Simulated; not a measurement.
## LiF (001) on BaMoO3(001): work function and capacitance

Aim: how a film of LiF (001) changes the work function of BaMoO3(001), and how thick it looks to a field.

Program: an electronic-structure code. Level of theory: plane-wave DFT, PBE, built-in PAW. Results are calculated unless marked as measured.

Report form: the programs' logs are mostly left out.

## (1) The structure

The cell holds 15 atoms: 3 Ba, 9 O and 3 Mo. Cell: a = 4.030 Å, b = 4.030 Å, c = 28.120 Å, α = 90.0°, β = 90.0°, γ = 90.0°. Vacuum lies along c.

## (2) The bare metal

The metal alone, strained to the film's lattice, gives the work function from which the change is counted. The dipole correction removes the false field that a one-sided slab makes across the periodic vacuum, so each face gets a flat vacuum level of its own.

The input, input.yaml:

```yaml
crystal:
  lattice:
    - [4.0300000026, 0.0, 0.0]
    - [0.0, 4.0300000026, 0.0]
    - [0.0, 0.0, 28.1200446525]
  atoms:
    - { symbol: Ba, position: [0.0, 0.0, 0.3200563908] }
    - { symbol: O, position: [0.5, 0.5, 0.3200563908] }
    - { symbol: Mo, position: [0.5, 0.5, 0.3920338345] }
    - { symbol: O, position: [0.0, 0.5, 0.3920338345] }
    - { symbol: O, position: [0.5, 0.0, 0.3920338345] }
    - { symbol: Ba, position: [0.0, 0.0, 0.4640112782] }
    - { symbol: O, position: [0.5, 0.5, 0.4640112782] }
    - { symbol: Mo, position: [0.5, 0.5, 0.5359887218] }
    - { symbol: O, position: [0.0, 0.5, 0.5359887218] }
    - { symbol: O, position: [0.5, 0.0, 0.5359887218] }
    - { symbol: Ba, position: [0.0, 0.0, 0.6079661655] }
    - { symbol: O, position: [0.5, 0.5, 0.6079661655] }
    - { symbol: Mo, position: [0.5, 0.5, 0.6799436092] }
    - { symbol: O, position: [0.0, 0.5, 0.6799436092] }
    - { symbol: O, position: [0.5, 0.0, 0.6799436092] }
kpoints:
  mp_grid: { grid: [8, 8, 1] }
hamiltonian:
  xc: pbe
scf:
  occupations: { method: fermi_dirac, width: 0.1 }
  convergence: { dr2_threshold: 1.0e-09 }
efield:
  axis: 3
  dipole_correction: true
  ramp_position: 0.97
  ramp_width: 0.06
relax:
  f_tol: 0.01
  max_steps: 90
  constraints: [{ sites: [0, 1, 2, 3, 4, 5, 6] }]
output:
  write_potential: true
  write_density: true
  volumetric_format: npy
```

Started as:

```console
$ dft run input.yaml --threads 4 --pin off --max-ram 12288MiB --backend cpu --events-out ev --progress --plain --runs-dir out
```

It took 1.7 min on 4 threads of Arm Neoverse V1, shared host; peak memory 1.2 GiB.

This run has no spin polarisation, although Mo can carry a moment.

Relaxation path:

| step | energy less that of the first step (eV) | largest force component (eV/Å) |
| --- | --- | --- |
| 1 | 0.0000 | 2.2318 |
| 2 | -0.0644 | 0.7532 |
| 3 | -0.1241 | 0.1356 |
| 4 | -0.1248 | 0.0659 |
| 5 | -0.1249 | 0.0055 |

Forces are held to the 8 operations that the run works with; a distortion that breaks them can't arise in this run.

The atoms that moved most (Å):

| atom | dx | dy | dz | length |
| --- | --- | --- | --- | --- |
| Ba11 | 0.000 | 0.000 | 0.084 | 0.084 |
| Mo13 | 0.000 | 0.000 | -0.074 | 0.074 |
| Mo8 | 0.000 | 0.000 | -0.023 | 0.023 |
| O14 | 0.000 | 0.000 | 0.017 | 0.017 |
| O15 | 0.000 | 0.000 | 0.017 | 0.017 |
| O12 | 0.000 | 0.000 | -0.009 | 0.009 |
| O10 | 0.000 | 0.000 | -0.008 | 0.008 |
| O9 | 0.000 | 0.000 | -0.008 | 0.008 |

Numbers from this step:

| Property | Result |
| --- | --- |
| energy at zero smearing | -37835.0496 eV |
| work function, upper face | 3.314 eV |
| work function, lower face | 1.697 eV |
| dipole along the normal | -0.1451 e·Å |
| step between the vacuum levels | 1.617 eV |

Running mean over 4.048 and then 2.015 Å of the planar mean; the ramp of the sawtooth is left out. Electron's electrostatic potential energy less the Fermi level against z:

```csv
z (Å),electron's electrostatic potential energy less the Fermi level (eV)
4,1.60
5,1.43
6,0.716
7,-1.26
8,-3.58
9,-6.19
10,-8.27
11,-8.72
12,-8.74
13,-8.72
14,-8.60
15,-8.48
16,-8.54
17,-8.55
18,-7.95
19,-5.89
20,-3.09
21,0.0424
22,2.57
23,3.28
24,3.31
25,3.31
```

The relaxation took 5 steps and lowered the energy by 0.12 eV; the largest force on the free atoms ends at 0.0055 eV/Å.

The work function of the upper face is 3.31 eV.

## (3) Film on the metal, relaxed, 19 atoms, units 1

System of this step: 1 unit of LiF (001) on BaMoO3(001). The cell holds 19 atoms: 3 Ba, 9 O, 3 Mo, 2 Li and 2 F. Its edges and angles: a = 4.030 Å, b = 4.030 Å, c = 30.336 Å, α = 90.0°, β = 90.0°, γ = 90.0°. Regions: metal, 15 atoms (3 Ba, 9 O and 3 Mo); film, 4 atoms (2 Li and 2 F). Vacuum lies along c.

The structure is relaxed first, because levels and dipoles at a surface follow the positions of the outer atoms.

input.yaml, the sections that differ from step 2:

```yaml
crystal:
  lattice:
    - [4.0300000026, 0.0, 0.0]
    - [0.0, 4.0300000026, 0.0]
    - [0.0, 0.0, 30.3355446525]
  atoms:
    - { symbol: Ba, position: [0.0, 0.0, 0.2966816684] }
    - { symbol: O, position: [0.5, 0.5, 0.2966816684] }
    - { symbol: Mo, position: [0.5, 0.5, 0.3634023736] }
    - { symbol: O, position: [0.0, 0.5, 0.3634023736] }
    - { symbol: O, position: [0.5, 0.0, 0.3634023736] }
    - { symbol: Ba, position: [0.0, 0.0, 0.4301230787] }
    - { symbol: O, position: [0.5, 0.5, 0.4301230787] }
    - { symbol: Mo, position: [0.5, 0.5, 0.4968437839] }
    - { symbol: O, position: [0.0, 0.5, 0.4968437839] }
    - { symbol: O, position: [0.5, 0.0, 0.4968437839] }
    - { symbol: Ba, position: [0.0, 0.0, 0.563564489] }
    - { symbol: O, position: [0.5, 0.5, 0.563564489] }
    - { symbol: Mo, position: [0.5, 0.5, 0.6302851942] }
    - { symbol: O, position: [0.0, 0.5, 0.6302851942] }
    - { symbol: O, position: [0.5, 0.0, 0.6302851942] }
    - { symbol: Li, position: [0.5, 0.0, 0.7033183316] }
    - { symbol: Li, position: [0.0, 0.5, 0.7033183316] }
    - { symbol: F, position: [0.5, 0.5, 0.7033183316] }
    - { symbol: F, position: [0.0, 0.0, 0.7033183316] }
# kpoints, hamiltonian, scf, efield, relax, output: as in step 2
```

Run time: 2.7 min. Hardware: 4 threads; peak memory 1.5 GiB; 11 min of CPU time.

The steps of the relaxation:

| step | energy less that of the first step (eV) | largest force component (eV/Å) |
| --- | --- | --- |
| 1 | 0.0000 | 1.7604 |
| 2 | -0.1891 | 0.6097 |
| 3 | -0.2463 | 0.3507 |
| 4 | -0.2596 | 0.1183 |
| 5 | -0.2614 | 0.0166 |
| 6 | -0.2614 | 0.0041 |

Forces are held to the 8 operations that the run works with; a distortion that breaks them can't arise in this run.

The atoms that moved most (Å):

```csv
atom,dx,dy,dz,length
F19,0.000,0.000,0.373,0.373
F18,0.000,0.000,-0.082,0.082
Ba11,0.000,0.000,0.077,0.077
Mo13,0.000,0.000,-0.054,0.054
O15,0.000,0.000,0.026,0.026
O14,0.000,0.000,0.026,0.026
O12,0.000,0.000,-0.017,0.017
Mo8,0.000,0.000,-0.013,0.013
```

Final coordinates:

```cif
data_structure
_symmetry_space_group_name_H-M 'P 1'
_symmetry_Int_Tables_number 1
_cell_length_a 4.0300
_cell_length_b 4.0300
_cell_length_c 30.3355
_cell_angle_alpha 90.000
_cell_angle_beta 90.000
_cell_angle_gamma 90.000
_cell_volume 492.68
loop_
_atom_site_label
_atom_site_type_symbol
_atom_site_fract_x
_atom_site_fract_y
_atom_site_fract_z
_atom_site_occupancy
Ba1 Ba 0.00000 0.00000 0.29668 1
O2 O 0.50000 0.50000 0.29668 1
Mo3 Mo 0.50000 0.50000 0.36340 1
O4 O 0.00000 0.50000 0.36340 1
O5 O 0.50000 0.00000 0.36340 1
Ba6 Ba 0.00000 0.00000 0.43012 1
O7 O 0.50000 0.50000 0.43012 1
Mo8 Mo 0.50000 0.50000 0.49642 1
O9 O 0.00000 0.50000 0.49663 1
O10 O 0.50000 0.00000 0.49663 1
Ba11 Ba 0.00000 0.00000 0.56609 1
O12 O 0.50000 0.50000 0.56299 1
Mo13 Mo 0.50000 0.50000 0.62852 1
O14 O 0.00000 0.50000 0.63114 1
O15 O 0.50000 0.00000 0.63114 1
Li16 Li 0.50000 0.00000 0.70371 1
Li17 Li 0.00000 0.50000 0.70371 1
F18 F 0.50000 0.50000 0.70063 1
F19 F 0.00000 0.00000 0.71563 1
```

Numbers from this step:

```
energy at zero smearing        : -39867.6435 eV
work function, upper face      : 3.269 eV
work function, lower face      : 1.686 eV
dipole along the normal        : -0.1420 e·Å
step between the vacuum levels : 1.583 eV
```

Running mean over 4.048 and then 2.015 Å of the planar mean; the ramp of the sawtooth is left out. The electron's electrostatic potential energy less the Fermi level by z:

z (Å), electron's electrostatic potential energy less the Fermi level (eV) and a bar from the least value:
```
        4       1.59 ##########################
        5       1.42 #########################
        6       0.71 ########################
        7      -1.26 ###################
        8      -3.58 #############
        9      -6.18 ######
       10      -8.26 #
       11      -8.70 
       12      -8.71 
       13      -8.68 
       14      -8.58 
       15      -8.48 #
       16      -8.53 
       17      -8.55 
       18      -8.11 #
       19      -7.18 ####
       20      -6.12 ######
       21      -3.80 ############
       22      -1.18 ###################
       23       0.60 #######################
       24       2.35 ############################
       25       3.20 ##############################
       26       3.27 ##############################
       27       3.26 ##############################
```

The relaxation took 6 steps and lowered the energy by 0.26 eV; the largest force on the free atoms ends at 0.0041 eV/Å.

The work function is now 3.27 eV, -0.05 eV from the bare metal.

## (4) Single point, 19 atoms, units 1, field 0.1 V/Å

A sawtooth potential applies the field, turning back in the middle of the vacuum. With the dipole correction the typed value is the field outside the slab. The induced dipole is small, so the SCF threshold is tight.

The input, input.yaml:

```yaml
crystal:
  lattice:
    - [4.0300000026, 0.0, 0.0]
    - [0.0, 4.0300000026, 0.0]
    - [0.0, 0.0, 30.3355446525]
  atoms:
    - { symbol: Ba, position: [0.0, 0.0, 0.2966816684] }
    - { symbol: O, position: [0.5, 0.5, 0.2966816684] }
    - { symbol: Mo, position: [0.5, 0.5, 0.3634023736] }
    - { symbol: O, position: [0.0, 0.5, 0.3634023736] }
    - { symbol: O, position: [0.5, 0.0, 0.3634023736] }
    - { symbol: Ba, position: [0.0, 0.0, 0.4301230787] }
    - { symbol: O, position: [0.5, 0.5, 0.4301230787] }
    - { symbol: Mo, position: [0.5, 0.5, 0.4964156666] }
    - { symbol: O, position: [0.0, 0.5, 0.4966325292] }
    - { symbol: O, position: [0.5, 0.0, 0.4966325292] }
    - { symbol: Ba, position: [0.0, 0.0, 0.5660920548] }
    - { symbol: O, position: [0.5, 0.5, 0.56298996] }
    - { symbol: Mo, position: [0.5, 0.5, 0.6285184577] }
    - { symbol: O, position: [0.0, 0.5, 0.6311380166] }
    - { symbol: O, position: [0.5, 0.0, 0.6311380166] }
    - { symbol: Li, position: [0.5, 0.0, 0.7037117494] }
    - { symbol: Li, position: [0.0, 0.5, 0.7037117494] }
    - { symbol: F, position: [0.5, 0.5, 0.7006307907] }
    - { symbol: F, position: [0.0, 0.0, 0.7156261663] }
kpoints:
  mp_grid: { grid: [8, 8, 1] }
hamiltonian:
  xc: pbe
scf:
  occupations: { method: fermi_dirac, width: 0.1 }
  convergence: { dr2_threshold: 1.0e-10 }
efield:
  axis: 3
  dipole_correction: true
  ramp_position: 0.97
  ramp_width: 0.06
  amplitude: 0.1
output:
  write_potential: true
  write_density: true
  volumetric_format: npy
```

It took 80 s on 4 threads; peak memory 1.6 GiB; 5.2 min of CPU time.

This step gave:

```yaml
energy_at_zero_smearing: -39867.6350 eV
dipole_along_the_normal: 0.01649 e·Å
```

The dipole is 0.0165 e·Å.

## (5) Single point, 19 atoms, units 1, field -0.1 V/Å

input.yaml: that of step 4 with these lines changed.

```diff
@@ -37,3 +37,3 @@
   ramp_width: 0.06
-  amplitude: 0.1
+  amplitude: -0.1
 output:
```

Elapsed: 1.7 min, on 4 threads; peak memory 1.6 GiB.

Numbers from this step:

| Property | Result |
| --- | --- |
| energy at zero smearing | -39867.6650 eV |
| dipole along the normal | -0.2981 e·Å |

The dipole is -0.298 e·Å.

(Continued in part 2 of 3.)

[Logs are printed without paths, hosts, clocks, repeated set-up lines and the standing remarks that a program may print on its own settings, such as how far it seeks lower states.]

[Hosts, paths, dates, database ids (printed as entryN), source tags and the programs' standing remarks are cut or masked in the printed files.]

[Maps of the electrostatic potential energy from the program leave out the sawtooth potential of an applied field or a dipole correction, so their vacuum need not be flat; planar profiles and work functions include it.]
